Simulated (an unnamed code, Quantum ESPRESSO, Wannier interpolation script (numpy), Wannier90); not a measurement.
# free-standing square Ru monolayer, spacing 2.74 A: intrinsic Hall effects, part 3 of 3

Wanted: a Wannier model of free-standing square Ru monolayer, spacing 2.74 A with spin–orbit coupling, checked against the run, and its Hall response.

Quantum ESPRESSO and Wannier90; PBEsol, plane waves, spinors with spin–orbit coupling; Wannier interpolation.

So far. Step 2 (SCF on spinors): The run ends ferromagnetic, in the typed pattern.

### Step 9. Berry-phase sums

Level of this step: Wannier interpolation of PBEsol plane-wave DFT on spinors with spin-orbit coupling, PseudoDojo norm-conserving fully relativistic potentials; rigid bands, intrinsic parts; majority spin along the axis (Wannier interpolation script (numpy)).

Now the model is summed over the zone. Several meshes show the convergence; the finer ones use the symmetry of the state to skip equivalent points.

A script takes Wannier90's subspace and gauge as they are, with no iterations of its own, and reads the exact spin matrices. Pairs of states closer than 0.02 eV are damped in the spin and orbital sums (the key broadening serves the optics alone). Meshes are rounded to multiples of the Wannier mesh, and the results are averaged over the point group, which imposes its zeros and equalities. The key l_leaves_out drops the listed p shells from the orbital operator. The cell holds 14.0 Å along the normal, vacuum included. Logs give S/cm of that cell; tables and results give the sheet's conductance, and components with a current or field along the normal have no meaning. The axis is that of the majority spin, which the programs print as a positive magnetization.

The input, berry.in:

```
seed = w
model = wannier90
reduce_mesh = true
fermi_energy = -1.23269
temperature = 300
threads = 2
electrons = 8
moments = -0.000 0.000 1.786
meshes = 60 60 1  125 125 1  190 190 1
outer_window = -5.9 26.54
frozen_window = -5.9 1.77
l_leaves_out = 2  # p shells of the metals
broadening = 0.2
plane = -0.5 -0.5 -0.0  1 0 0  0 1 0
plane_points = 61
node_window = 0.2
node_mesh = 14
```

Started as:

```console
$ python berry.py berry.in
```

What it wrote:

```text
Wannier interpolation of Berry-phase quantities

 bands 81, functions 18, k-points 25 (5 5 1), neighbours 6
 states in the outer window: 65 to 80; frozen: 10 to 14
 subspace: Omega_I = 18.8316 A^2 [...]; least singular value of the projections 1.28e-01; [...]; share on the trial orbitals 0.9833
 total spread 30.1298 A^2
   n      centre (A)                     spread (A^2)
   1    0.0000    0.0000    7.0000     2.2831
   2    0.0000    0.0000    7.0000     2.3307
   3    0.0000    0.0000    7.0000     3.0343
   4    0.0000    0.0000    7.0000     2.6812
   5    0.0000    0.0000    7.0000     2.6839
   6    0.0000    0.0000    7.0000     2.7517
[...]
sums are averaged over 16 operations of the point group (8 with time reversal)
 Fermi level of the model for 8 electrons at 300 K: -1.2910 eV (-58 meV from the typed one)
 model ready after 1 s

 anomalous Hall conductivity at the Fermi level (S/cm)
   mesh            T = 0: yz          zx          xy    |  T: yz          zx          xy       seconds   points summed
   60   60    1          0.0         0.0       -68.9  |         0.0         0.0       -75.7       1.1      3600
  125  125    1          0.0         0.0       -57.2  |         0.0         0.0       -72.9       0.7      2275
  190  190    1          0.0         0.0       -56.2  |         0.0         0.0       -68.6       1.5      5250
 mesh 60 60 1: spin Hall z:xy x:yz y:zx      10.7     -12.4      25.7; orbital     597.6    -363.9     -45.1; Nernst   0.000   0.000  -0.614
 mesh 125 125 1: spin Hall z:xy x:yz y:zx      11.3     -12.5      26.0; orbital     599.2    -363.6     -43.7; Nernst   0.000   0.000  -0.440
 mesh 190 190 1: spin Hall z:xy x:yz y:zx      12.2     -12.3      26.0; orbital     599.7    -363.3     -43.0; Nernst   0.000   0.000  -0.327
 largest part removed by the averaging on the shifted mesh 60 60 1 (noise of model and mesh): ahc 0, shc 4, ohc 7

 at the Fermi level, T = 300 K: states below 8.000, density of states 2.125 /eV a cell
 anomalous Nernst conductivity yz zx xy (A/(m K)):     0.000     0.000    -0.327
 plasma energies xx yy zz (eV):    4.216    4.216    0.000
 spin moment of the model (muB):    0.000    0.000    2.074
 orbital moment about the atoms (muB):   0.0000   0.0000   0.1147
 spin Hall conductivity ((hbar/e) S/cm); rows current, columns field
   x         0.0        0.0        0.0
             0.0        0.0      -12.3
             0.0      -26.0        0.0
   y         0.0        0.0       12.3
             0.0        0.0        0.0
            26.0        0.0        0.0
   z         0.0       12.2        0.0
           -12.2        0.0        0.0
             0.0        0.0        0.0
 orbital (atom-centred) Hall conductivity ((hbar/e) S/cm); rows current, columns field
   x         0.0        0.0        0.0
             0.0        0.0     -363.3
             0.0       43.0        0.0
   y         0.0        0.0      363.3
             0.0        0.0        0.0
           -43.0        0.0        0.0
   z         0.0      599.7        0.0
          -599.7        0.0        0.0
             0.0        0.0        0.0
[...]
curvature map on 61 x 61 points: largest |Omega| x y z (A^2)        0.0        0.0       12.8

 touching points of neighbouring bands within 0.2 eV: 21 found (0 s; the search isn't exhaustive)
    k (fractional)              lower band  E-EF (eV)  Chern number
   0.1555  -0.1301   0.0000        8      -0.037 line or unresolved
  -0.1301   0.1555   0.0000        8      -0.037 line or unresolved
   0.0824  -0.2027   0.0000        9       0.021 line or unresolved
  -0.2027   0.0824   0.0000        9       0.021 line or unresolved
   0.2861   0.3043   0.0000        8      -0.077 line or unresolved
   0.1798   0.1255   0.0000        9       0.013 line or unresolved
  -0.0536  -0.2117   0.0000        9       0.034 line or unresolved
  -0.2117  -0.0536   0.0000        9       0.034 line or unresolved
  -0.2761  -0.3299   0.0000        8      -0.052 line or unresolved
  -0.3299  -0.2761   0.0000        8      -0.052 line or unresolved
   0.0140   0.2164   0.0000        9       0.050 line or unresolved
   0.2164   0.0140   0.0000        9       0.050 line or unresolved
   0.3695  -0.2712   0.0000        8      -0.009 line or unresolved
  -0.2712   0.3695   0.0000        8      -0.009 line or unresolved
   0.1714   0.0835   0.0000        8      -0.061 line or unresolved
  -0.1121  -0.1643   0.0000        8      -0.046 line or unresolved
  -0.2701  -0.4755   0.0000        8       0.060 line or unresolved
  -0.4755  -0.2701   0.0000        8       0.060 line or unresolved
  -0.1523  -0.1596   0.0000        9       0.015 line or unresolved
  -0.1353   0.1732   0.0000        9       0.013 line or unresolved
   0.1732  -0.1353   0.0000        9       0.013 line or unresolved

 done after 5 s
```

Run time: 5.6 s. Hardware: 2 threads of Arm Neoverse V1, shared host; peak memory 0.13 GiB.

Counting electrons on the dense mesh moves the Fermi energy by -58 meV from the typed one; the mesh and smearing of the self-consistent run and the miss of the model all enter. All sums of the script use the moved value.

The model follows the run's bands within 1.5 eV of the Fermi energy to 26 meV r.m.s. and 150 meV at worst, inside the 50 and 400 meV that were set as limits.

On the meshes from coarse to fine the Hall conductance at 300 K reads -0.274, -0.263 and -0.248 e²/h. The last step changes it by about 6 %, in the same direction as the step before and not much less, so it is still drifting.

On the meshes from coarse to fine the spin Hall component z:xy at 300 K reads 0.039, 0.041 and 0.044 (hbar/e) e²/h. The value is small, and the last step changes it by about 0.003.

T = 300 K, mesh [190, 190, 1]. Anomalous Hall conductivity, xy against shift of the Fermi energy, zero at the neutral filling:

```
shift of the Fermi energy (eV)  anomalous Hall conductivity, xy (e²/h)
                         -1.50                                   0.067
                         -1.40                                  -0.783
                         -1.35                                   -1.17
                         -1.25                                   -1.34
                         -1.20                                  -0.968
                         -1.10                                  -0.421
                         -1.00                                   -1.24
                         -0.95                                   -0.88
                         -0.85                                  -0.236
                         -0.75                                  -0.959
                         -0.70                                   -1.10
                         -0.60                                   -2.15
                         -0.55                                   -2.65
                         -0.45                                   -2.52
                         -0.35                                   -1.74
                         -0.30                                   -1.66
                         -0.20                                   -1.56
                         -0.10                                  -0.243
                         -0.05                                  -0.259
                          0.00                                  -0.248
                          0.05                                  -0.144
                          0.10                                  -0.074
                          0.20                                    0.05
                          0.30                                   0.151
                          0.35                                   0.211
                          0.45                                   0.497
                          0.55                                    1.06
                          0.60                                    1.19
                          0.70                                    1.04
                          0.75                                   0.594
                          0.85                                  -0.117
                          0.95                                  -0.272
                          1.00                                  -0.001
                          1.10                                   0.382
                          1.20                                   0.711
                          1.25                                   0.792
                          1.35                                   0.436
                          1.40                                   0.171
                          1.50                                   0.124
```

T = 300 K, mesh [190, 190, 1]. The spin Hall conductivity, z:xy by shift of the Fermi energy, zero at the neutral filling:

shift of the Fermi energy (eV), spin Hall conductivity, z:xy ((hbar/e) e²/h) and a bar from the least value:
```
    -1.50      -0.39 ############
    -1.40      -0.24 ##############
    -1.35      -0.25 ##############
    -1.25      -0.86 ######
    -1.20      -1.15 ###
    -1.10      -1.41 
    -1.00      -0.36 ############
    -0.95       0.03 #################
    -0.85       0.22 ###################
    -0.75       0.49 ######################
    -0.70       0.73 #########################
    -0.60       0.95 ###########################
    -0.55       1.16 ##############################
    -0.45       1.12 #############################
    -0.35       0.55 #######################
    -0.30       0.33 ####################
    -0.20       0.21 ###################
    -0.10       0.18 ###################
    -0.05       0.11 ##################
     0.00       0.04 #################
     0.05       0.01 #################
     0.10      -0.02 ################
     0.20      -0.13 ###############
     0.30      -0.07 ################
     0.35      -0.03 ################
     0.45       0.12 ##################
     0.55       0.43 #####################
     0.60       0.53 #######################
     0.70       0.52 #######################
     0.75       0.32 ####################
     0.85       0.00 ################
     0.95      -0.08 ################
     1.00       0.04 #################
     1.10       0.22 ###################
     1.20       0.37 #####################
     1.25       0.41 #####################
     1.35       0.21 ###################
     1.40       0.06 #################
     1.50      -0.07 ################
```

The orbital current is built from atom-centred L of d and f shells and p of p-block atoms; its size, and at times its sign, hang on that choice and on the model.

T = 300 K, mesh [190, 190, 1]. The orbital Hall conductivity, z:xy by shift of the Fermi energy, zero at the neutral filling:

```csv
shift of the Fermi energy (eV),"orbital Hall conductivity, z:xy ((hbar/e) e²/h)"
-1.50,2.80
-1.40,2.75
-1.35,2.57
-1.25,2.41
-1.20,2.24
-1.10,1.78
-1.00,2.81
-0.95,3.04
-0.85,3.16
-0.75,3.59
-0.70,3.83
-0.60,3.67
-0.55,3.50
-0.45,3.18
-0.35,2.98
-0.30,3.08
-0.20,3.10
-0.10,2.56
-0.05,2.34
0.00,2.17
0.05,2.10
0.10,2.10
0.20,2.18
0.30,2.08
0.35,2.02
0.45,1.84
0.55,1.60
0.60,1.58
0.70,1.39
0.75,1.25
0.85,1.11
0.95,0.966
1.00,0.908
1.10,0.832
1.20,0.714
1.25,0.598
1.35,0.153
1.40,-0.009
1.50,-0.033
```

Sign(Ω) log10(1 + |Ω|/Å²), Ω along z of the filled states over k along [1.0, 0.0, 0.0] and k along [0.0, 1.0, 0.0].

Values, 12 rows by 16 columns, each cell a mean:
```
 0.00  0.00  0.01  0.34  0.08  0.03 -0.03  0.05  0.05 -0.03  0.03  0.08  0.34  0.01  0.00  0.00
 0.00 -0.01 -0.02  0.18  0.11  0.03 -0.07  0.17  0.17 -0.07  0.03  0.11  0.18 -0.02 -0.01  0.00
 0.26  0.18  0.17  0.27  0.24  0.08 -0.05 -0.14 -0.14 -0.05  0.08  0.24  0.27  0.17  0.18  0.26
 0.07  0.08  0.12  0.23  0.21  0.08  0.17  0.31  0.31  0.17  0.08  0.21  0.23  0.12  0.08  0.07
 0.02 -0.01  0.00  0.02  0.10 -0.06  0.01  0.02  0.02  0.01 -0.06  0.10  0.02  0.00 -0.01  0.02
-0.01  0.15 -0.15 -0.02  0.33  0.10 -0.03 -0.14 -0.14 -0.03  0.10  0.33 -0.02 -0.15  0.15 -0.01
-0.01  0.15 -0.15 -0.02  0.33  0.10 -0.03 -0.14 -0.14 -0.03  0.10  0.33 -0.02 -0.15  0.15 -0.01
 0.02 -0.01  0.00  0.02  0.10 -0.06  0.01  0.02  0.02  0.01 -0.06  0.10  0.02  0.00 -0.01  0.02
 0.07  0.08  0.12  0.23  0.21  0.08  0.17  0.31  0.31  0.17  0.08  0.21  0.23  0.12  0.08  0.07
 0.26  0.18  0.17  0.27  0.24  0.08 -0.05 -0.14 -0.14 -0.05  0.08  0.24  0.27  0.17  0.18  0.26
 0.00 -0.01 -0.02  0.18  0.11  0.03 -0.07  0.17  0.17 -0.07  0.03  0.11  0.18 -0.02 -0.01  0.00
 0.00  0.00  0.01  0.34  0.08  0.03 -0.03  0.05  0.05 -0.03  0.03  0.08  0.34  0.01  0.00  0.00
```
Columns: k along [1.0, 0.0, 0.0] from -0.5 to 0.5; rows upwards: k along [0.0, 1.0, 0.0] from -0.5 to 0.5.

### Step 10. Spin Hall conductivity by postw90

postw90 gives one component by its own formula, as a check of size and sign.

The input, w.win:

```
(the same file with)
berry = true
berry_task = shc
shc_method = qiao
berry_kmesh = 55 55 1
shc_alpha = 1
shc_beta = 2
shc_gamma = 3
kubo_adpt_smr = false
kubo_smr_fixed_en_width = 0.1
fermi_energy_min = -2.2327
fermi_energy_max = -0.2327
fermi_energy_step = 0.1
```

Started as:

```console
$ OMP_NUM_THREADS=1 mpirun -n 2 postw90.x w > shc.out
```

What it wrote:

```text
[excerpt: banners, tables of k-points and intermediate centres left out]
                                    SYSTEM
                                    ------
                              Lattice Vectors (Ang)
                    a_1     2.740000   0.000000   0.000000
                    a_2     0.000000   2.740000   0.000000
                    a_3     0.000000   0.000000  14.000000
                   Unit Cell Volume:     105.10640  (Ang^3)
                        Reciprocal-Space Vectors (Ang^-1)
                    b_1     2.293133   0.000000   0.000000
                    b_2     0.000000   2.293133   0.000000
                    b_3     0.000000   0.000000   0.448799
 *----------------------------------------------------------------------------*
 |   Site       Fractional Coordinate          Cartesian Coordinate (Ang)     |
 +----------------------------------------------------------------------------+
 | ru   1   0.00000   0.00000   0.50000   |    0.00000   0.00000   7.00000    |
 *----------------------------------------------------------------------------*
 *-------------------------------- POSTW90 -----------------------------------*
 |  Number of Wannier Functions               :                18             |
 |  Number of electrons per state             :                 1             |
 |  Scissor shift applied to conduction bands :             0.000             |
 |  Number of valence bands                   :       not defined             |
 |  Fermi energy     :      21 steps from   -2.233 to   -0.233 eV             |
 |  Output verbosity (1=low, 5=high)          :                 1             |
 |  Timing Level (1=low, 5=high)              :                 1             |
 |  Optimisation (0=memory, 3=speed)          :                 3             |
[... cut ...]
 | Completeness relation is fully satisfied [Eq. (B1), PRB 56, 12847 (1997)]  |
 +----------------------------------------------------------------------------+
 |                  b_k Vectors (Ang^-1) and Weights (Ang^2)                  |
 |                  ----------------------------------------                  |
 |            No.         b_k(x)      b_k(y)      b_k(z)        w_b           |
 |            ---        --------------------------------     --------        |
 +----------------------------------------------------------------------------+
 |                           b_k Directions (Ang^-1)                          |
 |                           -----------------------                          |
 |            No.           x           y           z                         |
 |            ---        --------------------------------                     |
 +----------------------------------------------------------------------------+
 Reading restart information from file w.chk :
 written on   at 23:16:12 ... done
 Reading overlaps from w.mmn in get_AA_R
 Computed and read Wannier centres different. This can happen for guiding_centres=T
 Reading spin matrices from w.spn in get_SS_R : Created
 Reading spin matrices from w.spn in get_SHC_R : Created
 Reading overlaps from w.mmn in get_SHC_R
 Properties calculated in module  b e r r y
   * Spin Hall Conductivity
     Qiao's SHC (Phys.Rev.B 98.214402)
     Fermi energy scan
 Calculation started
 Interpolation grid: 55 55 1
 Using fixed smearing
       fixed smearing width    0.100 eV
 Output data files related to Spin Hall conductivity:
   * w-shc-fermiscan.dat
 All done: postw90 exiting
```

T = 0 K, mesh [55, 55, 1]. Table of spin Hall conductivity, z:xy by shift of the Fermi energy, zero at the Fermi energy typed for the model:

| shift of the Fermi energy (eV) | spin Hall conductivity, z:xy ((hbar/e) e²/h) |
| --- | --- |
| -1.000 | 0.023 |
| -0.900 | 0.27 |
| -0.800 | 0.399 |
| -0.700 | 0.638 |
| -0.600 | 0.971 |
| -0.500 | 0.862 |
| -0.400 | 0.558 |
| -0.300 | 0.119 |
| -0.200 | 0.052 |
| -0.100 | 0.085 |
| 0.000 | 0.046 |
| 0.100 | -0.005 |
| 0.200 | 0.038 |
| 0.300 | 0.117 |
| 0.400 | 0.219 |
| 0.500 | 0.303 |
| 0.600 | 0.462 |
| 0.700 | 0.408 |
| 0.800 | -0.111 |
| 0.900 | 0.117 |
| 1.000 | 0.174 |

The scan is centred on the Fermi energy typed for the model. At zero temperature and on this coarse mesh it is a rough check: at zero shift it gives 0.046 against 0.044 from the script's dense sum, whose Fermi energy is moved by -58 meV.

### Step 11. By hand

The log gives -68.6 S/cm for a cell 14.00 Å high. A sheet's conductance is that value times the height: -68.6 S/cm × 14.00×10⁻⁸ cm = -0.960×10⁻⁵ S. One quantum is e²/h = 3.874×10⁻⁵ S, so the sheet carries -0.248 e²/h, whatever the vacuum.

### Step 12. Outcome

```
state                                                     : ferromagnetic
anomalous Hall conductivity at 300 K, σ_xy                : -0.248 e²/h
anomalous Nernst conductivity at 300 K                    : -0.46 nA/K, in doubt
spin Hall conductivity z:xy (spin:current,field) at 300 K : 0.044 (hbar/e) e²/h
Wannier functions                                         : 18, miss along the path 26 meV r.m.s. near the Fermi energy
```

What this shows: At 300 K the intrinsic Hall conductivity of the sheet is -0.248 e²/h. The spin Hall conductivity z:xy is 0.044 (hbar/e) e²/h. Within ±1.0 eV this spin Hall component is largest in size, about 1.2, with the Fermi energy shifted by -0.50 eV, and it changes sign in that range; away from zero shift the mesh wasn't checked. In doubt: the Nernst value (not converged in the mesh). A shift of the Fermi energy by ±0.1 eV moves the largest component between -0.259 and -0.074 e²/h, so doping, disorder or another functional can change it much. The curvature on the map reaches about 13 Å². In the results only the spin Hall component with the spin along the moments is given; where spin–orbit splittings are small, it also hangs on the damping of close pairs (0.02 eV here). Only the intrinsic part is computed; wherever there are carriers, scattering adds side-jump and skew parts of either sign. The typed magnetic state was kept; it was not shown to be the lowest, and a real sample may order otherwise. The atoms were not relaxed.

[Logs and program files are shortened in this print: banners, set-up blocks, solver, clock and traceback lines can be left out without a mark of their own.]

[Logs are printed without paths, hosts, clocks, repeated set-up lines and the standing remarks that a program may print on its own settings, such as how far it seeks lower states.]

[Hosts, paths, dates, database ids (printed as entryN), source tags and the programs' standing remarks are cut or masked in the printed files.]

[Where a cell is said to come from a database of computed structures, the database is the Materials Project.]

[Lattice constants of own cells that a recipe calls measured were typed without a cited source.]

[This study's Quantum ESPRESSO runs used version 7.5.]
